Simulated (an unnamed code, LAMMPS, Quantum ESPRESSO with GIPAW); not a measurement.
# Melt-quench, DFT and GIPAW on a model silicon aluminium oxynitride glass, part 3 of 3

LAMMPS, the unnamed code and Quantum ESPRESSO with GIPAW; PBE.

So far. Step 3 (Field gradients): Electrostatic potential energy in the ab plane at fractional z = 0.936, with atoms of Si and Al and O and N within 0.2 Å of it. With pseudopotentials it is smooth inside the atoms' cores, unlike the true potential.

### 5. Shieldings

Level of this step: DFT, PBE, plane-wave PAW (pslibrary 1.0.0 recipes), scalar-relativistic, GIPAW shieldings (Quantum ESPRESSO with GIPAW).

A weak, long-wave magnetic field induces currents, and the field that they make at each nucleus is its shielding.

nmr.in reads:

```
&inputgipaw
  job = 'nmr'
  prefix = 'x'
  tmp_dir = './tmp/'
  restart_mode = 'from_scratch'
  verbosity = 'low'
  q_gipaw = 0.01
  spline_ps = .true.
  conv_threshold = 1.0d-12
  use_nmr_macroscopic_shape = .false.
  pawproj(1) = .true.
  pawproj(2) = .true.
  pawproj(3) = .true.
  pawproj(4) = .true.
  pawproj(5) = .true.
/
```

Started as:

```console
$ mpirun -np 4 gipaw.x -in nmr.in > nmr.out
```

Log:

```text
[banner, memory and clock lines left out]
[a note of our patched build left out]

     Parallelizing q-star over 1 images

     IMPORTANT: XC functional enforced from input :
     Exchange-correlation= PBE
                           (   1   4   3   4   0   0   0)
     Any further DFT definition will be discarded
     Please, verify this is what you really want

     Check: negative core charge=   -0.000003
[...]
projs nearly linearly dependent: l=0  n1,n2= 1, 2  s=  0.99170024
[...]
alpha_pv=     79.2483 eV

     spline_ps is .false., expect some extrapolation errors

     q-space interpolation up to    60.00 Rydberg

     GIPAW job: nmr
     NMR macroscopic correction: no
[...]
Computing the magnetic susceptibility     isolve=0    ethr=  0.1000E-11
     Starting from scratch
     k-point #    1 of     4      pool #  1
[...]
End of magnetic susceptibility calculation

     f-sum rule (1st term):
          -131.4290         -0.0063          0.0044
            -0.0063       -131.4275         -0.0038
             0.0057         -0.0038       -131.3873

     f-sum rule (2nd term):
            -2.9306          0.0076         -0.0065
             0.0078         -2.9181          0.0033
            -0.0067          0.0031         -2.9457

     f-sum rule (should be  -134.3765):
          -134.3595          0.0012         -0.0021
             0.0014       -134.3456         -0.0006
            -0.0010         -0.0007       -134.3330

[... susceptibilities left out ...]
     Contributions to the NMR chemical shifts: -------------------------------

     Macroscopic shape contribution in ppm:                    0.00
             0.0000          0.0000          0.0000
             0.0000          0.0000          0.0000
             0.0000          0.0000          0.0000

     Core contribution in ppm:

     Atom  1  Si  pos: (  0.164415  0.462770  0.183875)  core sigma:         837.79
     Atom  2  Si  pos: (  0.778098  0.889025  0.155697)  core sigma:         837.79
     Atom  3  Si  pos: (  0.859844  0.205757  0.862337)  core sigma:         837.79
     Atom  4  Si  pos: (  0.926015  0.614359  0.485030)  core sigma:         837.79
     Atom  5  Si  pos: (  0.483601  0.173682  0.082566)  core sigma:         837.79
     Atom  6  Si  pos: (  0.017768  0.952542  0.536339)  core sigma:         837.79
     Atom  7  Al  pos: (  0.247707  0.763320  0.849034)  core sigma:         766.76
     Atom  8  Al  pos: (  0.618075  0.526293  0.802051)  core sigma:         766.76
     Atom  9  Ca  pos: (  0.427021  0.763168  0.404755)  core sigma:        1265.05
     Atom 10  Ca  pos: (  0.236830  0.301801  0.649367)  core sigma:        1265.05
     Atom 11  O   pos: (  0.913170  0.135712  0.640791)  core sigma:         271.07
     Atom 12  O   pos: (  0.915587  0.032510  0.055863)  core sigma:         271.07
     Atom 13  O   pos: (  0.733272  0.541621  0.580520)  core sigma:         271.07
     Atom 14  O   pos: (  0.363136  0.329595  0.203856)  core sigma:         271.07
     Atom 15  O   pos: (  0.588280  0.028500  0.237083)  core sigma:         271.07
[...]
Atom 21  O   pos: (  0.225855  0.013868  0.491473)  core sigma:         271.07
     Atom 22  N   pos: (  0.873387  0.826205  0.366459)  core sigma:         235.78
     Atom 23  N   pos: (  0.621931  0.270741  0.876776)  core sigma:         235.78
     Atom 24  N   pos: (  0.045251  0.395762 -0.010330)  core sigma:         235.78
     Atom 25  N   pos: (  0.082505  0.470687  0.410087)  core sigma:         235.78

     Bare contribution in ppm:

     Atom  1  Si  pos: (  0.164415  0.462770  0.183875)  bare sigma:         -28.42
[...]
Atom  2  Si  pos: (  0.778098  0.889025  0.155697)  bare sigma:         -28.18
[...]
Atom  3  Si  pos: (  0.859844  0.205757  0.862337)  bare sigma:         -28.60
[...]
Atom  1  Si  pos: (  0.164415  0.462770  0.183875)  Total sigma:         392.18
[...]
Si      1    anisotropy:     91.01    eta:    0.5598
[...]
Atom  2  Si  pos: (  0.778098  0.889025  0.155697)  Total sigma:         408.69
[...]
Si      2    anisotropy:    -47.32    eta:    0.8628
[...]
Atom  3  Si  pos: (  0.859844  0.205757  0.862337)  Total sigma:         392.48
[...]
Si      3    anisotropy:     99.83    eta:    0.3820
[...]
Atom  4  Si  pos: (  0.926015  0.614359  0.485030)  Total sigma:         390.85
[...]
Si      4    anisotropy:    182.69    eta:    0.2766
[...]
Atom  5  Si  pos: (  0.483601  0.173682  0.082566)  Total sigma:         399.71
[...]
Si      5    anisotropy:    -35.88    eta:    0.4867
[...]
Atom  6  Si  pos: (  0.017768  0.952542  0.536339)  Total sigma:         396.43
[...]
Si      6    anisotropy:     99.78    eta:    0.9757
[...]
Atom  7  Al  pos: (  0.247707  0.763320  0.849034)  Total sigma:         496.79
[...]
Al      7    anisotropy:    -39.08    eta:    0.4878
[...]
Atom  8  Al  pos: (  0.618075  0.526293  0.802051)  Total sigma:         488.18
[...]
Al      8    anisotropy:     28.89    eta:    0.9359
[...]
Atom  9  Ca  pos: (  0.427021  0.763168  0.404755)  Total sigma:        1107.44
[...]
Ca      9    anisotropy:     56.54    eta:    0.9521
[...]
Atom 10  Ca  pos: (  0.236830  0.301801  0.649367)  Total sigma:        1041.98
[...]
Ca     10    anisotropy:    -74.46    eta:    0.3608
[...]
Atom 11  O   pos: (  0.913170  0.135712  0.640791)  Total sigma:         173.23
[...]
O      11    anisotropy:     42.86    eta:    0.2249
[...]
Atom 12  O   pos: (  0.915587  0.032510  0.055863)  Total sigma:         173.04
[...]
O      12    anisotropy:     45.81    eta:    0.2841
[...]
Atom 13  O   pos: (  0.733272  0.541621  0.580520)  Total sigma:         177.58
[...]
O      13    anisotropy:     65.63    eta:    0.3829
[...]
Atom 14  O   pos: (  0.363136  0.329595  0.203856)  Total sigma:         160.61
[...]
O      14    anisotropy:     62.61    eta:    0.5807
[...]
Atom 15  O   pos: (  0.588280  0.028500  0.237083)  Total sigma:         153.51
[...]
O      15    anisotropy:     27.88    eta:    0.5853
[...]
Atom 16  O   pos: (  0.323240  0.011976  0.887139)  Total sigma:         177.57
[...]
O      16    anisotropy:     43.75    eta:    0.4231
[...]
Atom 17  O   pos: (  0.252091  0.681852  0.140490)  Total sigma:         141.46
[...]
O      17    anisotropy:     53.64    eta:    0.5063
[...]
Atom 18  O   pos: (  0.698439  0.704457  0.051774)  Total sigma:         193.54
[...]
O      18    anisotropy:     63.75    eta:    0.1587
[...]
Atom 19  O   pos: (  0.041626  0.760786  0.684820)  Total sigma:         144.14
[...]
O      19    anisotropy:    -18.90    eta:    0.6608
[...]
Atom 20  O   pos: (  0.393336  0.608125  0.713994)  Total sigma:         144.18
[...]
O      20    anisotropy:    -34.77    eta:    0.8731
[...]
Atom 21  O   pos: (  0.225855  0.013868  0.491473)  Total sigma:          76.63
[...]
O      21    anisotropy:    128.63    eta:    0.1565
[...]
Atom 22  N   pos: (  0.873387  0.826205  0.366459)  Total sigma:         146.92
[...]
N      22    anisotropy:     27.94    eta:    0.3199
[...]
Atom 23  N   pos: (  0.621931  0.270741  0.876776)  Total sigma:         157.80
[...]
N      23    anisotropy:     32.83    eta:    0.2670
[...]
Atom 24  N   pos: (  0.045251  0.395762 -0.010330)  Total sigma:         118.84
[...]
N      24    anisotropy:    -33.20    eta:    0.3393
[...]
Atom 25  N   pos: (  0.082505  0.470687  0.410087)  Total sigma:         118.92
[...]
N      25    anisotropy:     41.67    eta:    0.9835
[...]
```

This build of gipaw.x prints that it isn't audited and that its numbers are no references by themselves.

The f-sum rule, a check on cutoff and mesh, is missed by at most 0.043 electrons on its diagonal, or 0.002 an atom.

### 6. NMR parameters atom by atom

A spectrum shows classes of sites and no single atoms, so each atom is labelled by its neighbours.

The shieldings hold no macroscopic shape term. Neighbours count within bond cut-offs, each next neighbour once, also across a shared edge; Qn counts bridges to any network cation, and angles are those at anions between two network cations; modifiers count anions within a fixed reach (Li 2.6, Na and Ca 3.0, Sr 3.2, Ba 3.4, K 3.45 Å to O), and bonds to H stay out of an anion's mean; (×n) marks like atoms. Qn is a tetrahedron with n bridging anions; a number in brackets is a coordination number. C_Q is for 27Al, 17O, 14N and 43Ca.

| atom | surroundings | further | mean bond (Å) | bridge angle (°) | σ_iso (ppm) | span (ppm) | C_Q (MHz) | η_Q |
| --- | --- | --- | --- | --- | --- | --- | --- | --- |
| Si1 | SiN2O2 | next 1 Al, 3 Si | 1.697 | 132 | 392.2 | 108.0 | - | - |
| Si2 | SiNO3 | next 1 Al, 4 Si (an anion bridges three) | 1.651 | 138 | 408.7 | 60.9 | - | - |
| Si3 | SiN2O2 | next 1 Al, 4 Si (an anion bridges three) | 1.694 | 135 | 392.5 | 112.5 | - | - |
| Si4 | SiN2O2 | next 2 Al, 3 Si (an anion bridges three) (a shared edge) | 1.710 | 136 | 390.9 | 199.5 | - | - |
| Si5 | SiNO3 | next 2 Al, 3 Si (an anion bridges three) | 1.676 | 134 | 399.7 | 41.7 | - | - |
| Si6 | SiNO3 | next 1 Al, 3 Si (an anion bridges three) (a shared edge) | 1.663 | 139 | 396.4 | 132.2 | - | - |
| Al7 | Al[4] | O4; next 1 Al, 4 Si (an anion bridges three) | 1.801 | 129 | 496.8 | 45.4 | 8.86 | 0.09 |
| Al8 | Al[4] | NO3; next 1 Al, 4 Si (an anion bridges three) | 1.803 | 141 | 488.2 | 37.9 | 6.65 | 0.23 |
| Ca9 | Ca[5] | O5 | 2.509 | - | 1107 | 74 | 2.76 | 0.77 |
| Ca10 | Ca[6] | N2O4 | 2.496 | - | 1042 | 83 | -3.65 | 0.61 |
| O11 | bridging Si-O-Si | near 1 Ca | 1.653 | 139 | 173.2 | 46.1 | -5.38 | 0.15 |
| O12 | bridging Si-O-Si | - | 1.645 | 134 | 173.0 | 50.1 | -5.25 | 0.30 |
| O13 | bridging Al-O-Si | near 1 Ca | 1.690 | 142 | 177.6 | 74.0 | -4.01 | 0.61 |
| O14 | bridging Si-O-Si | - | 1.669 | 140 | 160.6 | 74.7 | -5.53 | 0.43 |
| O15 | bridging Si-O-Si | near 1 Ca | 1.678 | 122 | 153.5 | 33.3 | -4.44 | 0.88 |
| O16 | bridging Al-O-Si | near 1 Ca | 1.722 | 141 | 177.6 | 49.9 | -4.99 | 0.36 |
| O17 | bridging Al-O-Si | near 1 Ca | 1.730 | 125 | 141.5 | 62.7 | -3.72 | 0.76 |
| O18 | bridging Al-O-Si | - | 1.676 | 159 | 193.5 | 67.1 | -4.47 | 0.40 |
| O19 | O on 3 (AlSiSi) | - | 1.803 | - | 144.1 | 23.1 | 5.03 | 0.33 |
| O20 | bridging Al-O-Al | near 2 Ca | 1.795 | 121 | 144.2 | 44.9 | -2.00 | 0.31 |
| O21 | non-bridging Si-O | near 2 Ca | 1.601 | - | 76.6 | 135.3 | -3.06 | 0.37 |
| N22 | N on 3 (SiSiSi) | - | 1.722 | - | 146.9 | 30.9 | -2.05 | 0.23 |
| N23 | N on 3 (AlSiSi) | - | 1.791 | - | 157.8 | 35.7 | -2.06 | 0.58 |
| N24 | bridging Si-N-Si | near 1 Ca | 1.677 | 132 | 118.8 | 37.0 | 1.37 | 0.86 |
| N25 | bridging Si-N-Si | near 1 Ca | 1.680 | 130 | 118.9 | 55.3 | 1.74 | 0.59 |

Gathered by surroundings (P_Q = |C_Q| (1 + η²/3)^½):

| nucleus | surroundings | atoms | scale | mean (ppm) | range (ppm) | mean P_Q (MHz) |
| --- | --- | --- | --- | --- | --- | --- |
| 29Si | SiN2O2 | 3 | σ_iso | 391.8 | 390.9 to 392.5 | - |
| 29Si | SiNO3 | 3 | σ_iso | 401.6 | 396.4 to 408.7 | - |
| 27Al | Al[4] | 2 | σ_iso | 492.5 | 488.2 to 496.8 | 7.79 |
| 17O | non-bridging Si-O | 1 | σ_iso | 76.6 | - | 3.13 |
| 17O | O on 3 (AlSiSi) | 1 | σ_iso | 144.1 | - | 5.12 |
| 17O | bridging Al-O-Al | 1 | σ_iso | 144.2 | - | 2.03 |
| 17O | bridging Si-O-Si | 4 | σ_iso | 165.1 | 153.5 to 173.2 | 5.36 |
| 17O | bridging Al-O-Si | 4 | σ_iso | 172.5 | 141.5 to 193.5 | 4.50 |
| 15N | bridging Si-N-Si | 2 | σ_iso | 118.9 | 118.8 to 118.9 | - |
| 15N | N on 3 (SiSiSi) | 1 | σ_iso | 146.9 | - | - |
| 15N | N on 3 (AlSiSi) | 1 | σ_iso | 157.8 | - | - |
| 43Ca | Ca[6] | 1 | σ_iso | 1042 | - | 3.87 |
| 43Ca | Ca[5] | 1 | σ_iso | 1107 | - | 3.02 |

### 7. Outcome

```
non-bridging anions per network cation : 0.12
29Si, SiN2O2                           : 3 atoms, mean σ_iso 391.8 ppm
29Si, SiNO3                            : 3 atoms, mean σ_iso 401.6 ppm
27Al, Al with 4 neighbours             : 2 atoms, mean σ_iso 492.5 ppm, mean P_Q 7.79 MHz
17O, non-bridging Si-O                 : 1 atom, mean σ_iso 76.6 ppm, mean P_Q 3.13 MHz
17O, O on 3 (AlSiSi)                   : 1 atom, mean σ_iso 144.1 ppm, mean P_Q 5.12 MHz
17O, bridging Al-O-Al                  : 1 atom, mean σ_iso 144.2 ppm, mean P_Q 2.03 MHz
17O, bridging Si-O-Si                  : 4 atoms, mean σ_iso 165.1 ppm, mean P_Q 5.36 MHz
17O, bridging Al-O-Si                  : 4 atoms, mean σ_iso 172.5 ppm, mean P_Q 4.50 MHz
15N, bridging Si-N-Si                  : 2 atoms, mean σ_iso 118.9 ppm
15N, N on 3 (SiSiSi)                   : 1 atom, mean σ_iso 146.9 ppm
15N, N on 3 (AlSiSi)                   : 1 atom, mean σ_iso 157.8 ppm
43Ca, Ca with 6 neighbours             : 1 atom, mean σ_iso 1042 ppm, mean P_Q 3.87 MHz
43Ca, Ca with 5 neighbours             : 1 atom, mean σ_iso 1107 ppm, mean P_Q 3.02 MHz
```

**Reading.** The 25 atoms fall into 13 classes of surroundings; 29Si covers σ_iso 390.9 to 408.7 ppm over SiN2O2 and SiNO3. Non-bridging oxygens have smaller couplings than bridging ones (mean P_Q 3.1 against 4.6 MHz), as their bonds to the modifiers are more ionic. Al-O-Si bridges have a mean P_Q of 4.5 MHz and Si-O-Si bridges 5.4 MHz, the drop that parts them in ¹⁷O MQMAS. The cell grew by 0.0 % in volume. A cell this small, quenched at 20 K/ps, samples local units but gives no reliable shares of them. Strain and the lack of motion tend to raise the couplings of tetrahedral and modifier sites above measured ones. In tests on four oxide crystals this set-up gave field gradients 4 to 9 % above those of a second PAW code at oxygen, and 6 % below at Al in corundum. Semilocal functionals place the empty d states of Ca too low, which deshields neighbouring O and F too much. The k mesh (2×2×2, shifted) is coarse and was not converged for this cell.

[Banner, clock, file and message-heading lines were taken out of the pw.x and gipaw.x logs.]

[Logs are printed without paths, hosts, clocks, repeated set-up lines and the standing remarks that a program may print on its own settings, such as how far it seeks lower states.]

[Hosts, paths, dates, database ids (printed as entryN), source tags and the programs' standing remarks are cut or masked in the printed files.]

[Where a shifted k mesh is named, it is that of the shielding runs; field gradients and relaxations by the unnamed code can have run on the unshifted mesh.]

[This study's Quantum ESPRESSO runs used a patched development version (8.0dev).]
